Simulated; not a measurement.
## Li2TeH2O (built on the sites of a database entry of LiHO), mode at q = (-0.5, -0.5, 0) of 314.1i cm⁻¹, pattern of space group no. 3: energy from the parent against largest atomic shift, fitted and tested on a withheld row

System: Li2TeH2O (built on the sites of a database entry of LiHO), mode at q = (-0.5, -0.5, 0) of 314.1i cm⁻¹, pattern of space group no. 3, 4 Li, 4 H, 2 O and 2 Te in the cell. Cell as run: a = 4.281, b = 6.003, c = 6.003 Å, angles 90.0, 90.0, 90.0°, 12 atoms. From the study “Li2TeH2O (built on the sites of a database entry of LiHO): following an unstable mode”.

Method: DFT PBEsol, scalar-relativistic, plane waves, PAW. Settings shared by all rows: cutoff 420 eV, Gaussian occupations, smearing width 0.01 eV. Of the 6 patterns followed to their end from this parent, this one reaches the lowest energy. Another end point lies within 1 meV/atom; how such a difference moves with mesh and cutoff was not tested. Each path keeps the symmetry of its pattern, so a lower phase may lie along a pattern not tried. Spin-orbit coupling is left out, which can matter for the heavy elements here. A phonon run warned that its eigensolver left some bands unconverged in a pass. The starting cell was built on a prototype and not taken from a measurement, so the phase need not exist.

The table, with one value held back:

```tsv
largest atomic shift (Å)	energy from the parent (meV/atom)
0	0.000
0.04	-0.059
0.08	-0.231
0.14	?
0.22	-1.360
0.32	-1.916
0.45	-0.742
0.6	5.481
```

Q: Choose a law, fit it, and give the withheld energy from the parent (largest atomic shift = 0.14 Å).

**Law.** Measured from the parent, where it is zero, the energy is expanded in even powers of the amplitude, as for a mode whose two signs are alike. In symbols, E = c2 u² + c4 u⁴ + c6 u⁶, with energy from the parent in meV/atom.

**Fit.** Least squares on 6 rows gives c2 = -36.7676, c4 = 188.086 and c6 = -121.288.

```tsv
largest atomic shift (Å)	computed	fit	computed − fit
0.04	-0.059	-0.0583	-0.0007
0.08	-0.231	-0.2276	-0.0034
0.22	-1.360	-1.3527	-0.0073
0.32	-1.916	-1.9230	0.0070
0.45	-0.742	-0.7399	-0.0021
0.6	5.481	5.4808	0.0002
```

The quadratic term is negative, so the parent is unstable along this mode; the fit's minimum lies at u = 0.331 Å, 1.93 meV/atom down.

**Prediction.** At largest atomic shift = 0.14 Å the law predicts -0.6493 meV/atom. The computed value is -0.657 meV/atom, 0.0077 below the prediction. The row lies between fitted rows, so this is an interpolation. The miss is 1.7 times the rms residual of the fit, 0.0044.

Measured cost of this study's runs, whether or not they are used above (PBEsol, Li2TeH2O, cutoff 420 eV), all on 8 threads of AMD EPYC 9R45 (Zen 5), shared host:

| run | atoms | k-mesh | q-mesh | runs | wall time |
| --- | --- | --- | --- | --- | --- |
| SCF | 6 | 4×4×4 | – | 1 | 1 s |
| cell relaxation | 6 | 6×6×4 | – | 1 | 4 s |
| cell relaxation | 6 | 8×8×8 | – | 2 | 4.4 to 7.3 s each |
| SCF | 6 | 8×8×8 | – | 1 | 1.8 s |
| DFPT phonons | 6 | 8×8×8 | – | 1 | 11 s |
| DFPT phonons | 6 | 8×8×8 | 4×4×4 | 1 | 5.8 min |
| SCF | 12 | 8×6×6 | – | 24 | 1.4 to 2.5 s each |
| cell relaxation | 12 | 8×6×6 | – | 2 | 54 to 58 s each |

[Logs are printed without paths, hosts, clocks, repeated set-up lines and the standing remarks that a program may print on its own settings, such as how far it seeks lower states.]

[Hosts, paths, dates, database ids (printed as entryN), source tags and the programs' standing remarks are cut or masked in the printed files.]
